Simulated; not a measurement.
# Simulated STM of WSi2N4, 2 layers, AB, part 2 of 2

Aim: Tersoff-Hamann images and vacuum spectra of WSi2N4, 2 layers, AB.

Plane-wave DFT, PBE-D4, built-in PAW (the session's first sound run).

So far. Step 2 (Relaxation): The lattice constant a goes from 2.920 to 2.889 Å. Step 3 (Images and spectra): Over the biases and setpoints the corrugation runs from 0.0091 to 0.60 Å.

### 4. The same run with other settings

A run with a changed input: it repeats the earlier run that gave the images with kpoints.mp_grid.grid from [24, 24, 1] to [6, 6, 1]; its output block differs too.

File input.yaml:

```yaml
crystal:
  lattice:
    - [2.8890457747, 0.0, 0.0]
    - [-1.4445228874, 2.5019870336, 0.0]
    - [0.0, 0.0, 34.043216513]
  atoms:
    - { symbol: "N", position: [0.0, 0.0, 0.2496826349] }
    - { symbol: Si, position: [0.3333333333, 0.6666666667, 0.2650096522] }
    - { symbol: "N", position: [0.3333333333, 0.6666666667, 0.3164302286] }
    - { symbol: W, position: [0.0, 0.0, 0.3534970356] }
    - { symbol: "N", position: [0.3333333333, 0.6666666667, 0.3905627183] }
    - { symbol: Si, position: [0.3333333333, 0.6666666667, 0.4419736058] }
    - { symbol: "N", position: [0.0, 0.0, 0.4571713992] }
    - { symbol: "N", position: [0.3333333333, 0.6666666667, 0.5427997438] }
    - { symbol: Si, position: [0.6666666667, 0.3333333333, 0.5580326252] }
    - { symbol: "N", position: [0.6666666667, 0.3333333333, 0.6094402785] }
    - { symbol: W, position: [0.3333333333, 0.6666666667, 0.6465018004] }
    - { symbol: "N", position: [0.6666666667, 0.3333333333, 0.6835697622] }
    - { symbol: Si, position: [0.6666666667, 0.3333333333, 0.734990278] }
    - { symbol: "N", position: [0.3333333333, 0.6666666667, 0.7503173651] }
kpoints:
  mp_grid: { grid: [6, 6, 1] }
hamiltonian:
  xc: pbe
  dispersion: d4
scf:
  occupations: { method: fermi_dirac, width: 0.05 }
  convergence: { dr2_threshold: 1.0e-09 }
  n_extra_bands: 22
efield:
  axis: 3
  dipole_correction: true
  ramp_position: 0.97
  ramp_width: 0.06
output:
  band_densities: [{ e_range: [-1.5, 0] }, { e_range: [0, 1.5] }]
  write_potential: true
  write_density: true
  volumetric_format: npy
```

Started as:

```bash
$ dft run input.yaml --threads 2 --pin off --max-ram 3072MiB --backend cpu --events-out ev --progress --plain --runs-dir out
```

Elapsed: 3 s, on 2 threads of AMD EPYC 9R45, shared host; peak memory 0.6 GiB.

```tsv
quantity	this run	earlier run	difference
ionisation energy, upper face (eV)	5.156	5.156	-4.0e-5
electron affinity, upper face (eV)	2.928	2.928	-1.7e-4
dipole along the normal (e·Å)	0.005906	0.005902	4.3e-6
gap on the k-mesh (eV)	2.228	2.227	1.3e-4
decay constant at -1.5 V (Å⁻¹)	1.144	1.167	-0.024
corrugation at -1.5 V, setpoint from 2.5 Å (Å)	0.05023	0.08462	-0.034
decay constant at +1.5 V (Å⁻¹)	1.487	1.398	0.089
```

What moves beyond 0.01 in its unit (for the dipole 0.5 % and 5e-5 e·Å, for corrugations under 0.1 Å a tenth of their size): decay constant at +1.5 V (+0.0891 Å⁻¹), corrugation at -1.5 V, setpoint from 2.5 Å (-0.0344 Å) and decay constant at -1.5 V (-0.0235 Å⁻¹).

The change shows in the results, which are not taken further.

### 5. Varying the input: efield.amplitude = -0.3

Another changed input: it repeats the earlier run that gave the images with efield.amplitude to -0.3; its output block differs too.

Changes to input.yaml since step 4:

```diff
@@ -21,3 +21,3 @@
 kpoints:
-  mp_grid: { grid: [6, 6, 1] }
+  mp_grid: { grid: [24, 24, 1] }
 hamiltonian:
@@ -34,2 +34,3 @@
   ramp_width: 0.06
+  amplitude: -0.3
 output:
```

The job ended after 29 s (2 threads; peak memory 1.3 GiB; 58 s of CPU time).

This step gave:

```
dipole along the normal                    : -0.1809 e·Å
decay constant at -1.5 V                   : 0.9167 Å⁻¹
decay constant at +1.5 V                   : 0.6272 Å⁻¹
corrugation at +1.5 V, setpoint from 2.5 Å : 0.2974 Å
```

Tip height over the top atom over a1 and a2. Constant current at the density 2.947e-09 e/Å^3, sample bias -1.5 V.

Ten even steps from '_' (2.466 Å) to '@' (2.517 Å):
```
____..::==++**##%%%%%%%%##**++==::..____
__..::--++**##%%%%@@%%%%##**++--::..____
..::--++**##%%@@@@@@@@%%##**++--::......
--==++**##%%@@@@@@@@@@%%##**++==--::::::
==++**##%%@@@@@@@@@@@@%%##**++==--------
++**##%%@@@@@@@@@@@@@@%%##**++++======++
####%%@@@@@@@@@@@@@@@@%%####****++++****
%%%%%%@@@@@@@@@@@@@@%%%%%%####******####
%%%%@@@@@@@@@@@@@@@@%%%%%%############%%
%%%%%%@@@@@@@@@@%%%%%%%%%%%%%%%%%%%%%%%%
%%%%%%%%%%%%%%%%%%%%%%%%%%%%%%%%%%%%%%%%
%%##############%%%%%%%%%%%%%%%%%%%%%%%%
##************######%%%%%%%%%%%%%%%%####
++++++++++++++**####%%%%%%%%%%%%%%####**
====----====++****##%%%%%%%%%%%%##****++
--::::::----==++**##%%%%%%%%%%##**++==--
........::--==++**##%%%%%%%%##**++==--::
______..::--==**####%%%%%%####**==--::..
______..::--++**##%%%%%%%%##**++--::..__
______..--==++##%%%%%%%%%%##++==--..____
```
Columns: a1 from 0 to 0.95; rows upwards: a2 from 0 to 0.95.

```tsv
quantity	this run	earlier run	difference
dipole along the normal (e·Å)	-0.1809	0.005902	-0.19
decay constant at -1.5 V (Å⁻¹)	0.9167	1.167	-0.25
corrugation at -1.5 V, setpoint from 2.5 Å (Å)	0.05017	0.08462	-0.034
decay constant at +1.5 V (Å⁻¹)	0.6272	1.398	-0.77
```

The applied field differs between the two, so the dipoles differ in any case.

Besides the dipole, what moves beyond 0.01 in its unit (for the dipole 0.5 % and 5e-5 e·Å, for corrugations under 0.1 Å a tenth of their size): decay constant at +1.5 V (-0.771 Å⁻¹), decay constant at -1.5 V (-0.251 Å⁻¹) and corrugation at -1.5 V, setpoint from 2.5 Å (-0.0344 Å).

### 6. What came out

| Item | Value |
| --- | --- |
| ionisation energy, upper face | 5.16 eV |
| filled states, sample bias -1.5 V, setpoint the mean density at 2.5 Å | corrugation 0.085 Å, highest over N |
| filled states, sample bias -1.5 V, setpoint the mean density at 4 Å | corrugation 0.0091 Å, too flat to name a site |
| filled states, sample bias -2.5 V, setpoint the mean density at 2.5 Å | corrugation 0.39 Å, highest over N |
| filled states, sample bias -2.5 V, setpoint the mean density at 4 Å | corrugation 0.082 Å, highest over N |
| empty states, sample bias +1.5 V, setpoint the mean density at 4 Å | corrugation 0.60 Å, highest over Si |
| empty states, sample bias +2.5 V, setpoint the mean density at 2.5 Å | corrugation 0.22 Å, highest over Si |
| empty states, sample bias +2.5 V, setpoint the mean density at 4 Å | corrugation 0.027 Å, highest over Si |

The bright spots lie over N in the filled states and over Si in the empty states, with corrugations from 0.0091 to 0.60 Å. Between 3 and 5 Å the density falls as exp(−2κz) with κ from 0.81 to 1.40 Å⁻¹, so the current drops by a factor of 5.1 to 16 per ångström. Biases count from the Fermi level of the run, which lies in the gap, so windows that don't reach a band edge give no image. The Tersoff-Hamann model takes an s-wave tip and leaves out forces between tip and sample. Images nearer than 3 Å are at the edge of what it can describe. Spin-orbit coupling is left out, which matters for the bands of elements this heavy. The outer anions sit over the metal atoms, one of several polytypes of such layers and not the lowest for every compound.

[Logs are printed without paths, hosts, clocks, repeated set-up lines and the standing remarks that a program may print on its own settings, such as how far it seeks lower states.]

[Hosts, paths, dates, database ids (printed as entryN), source tags and the programs' standing remarks are cut or masked in the printed files.]
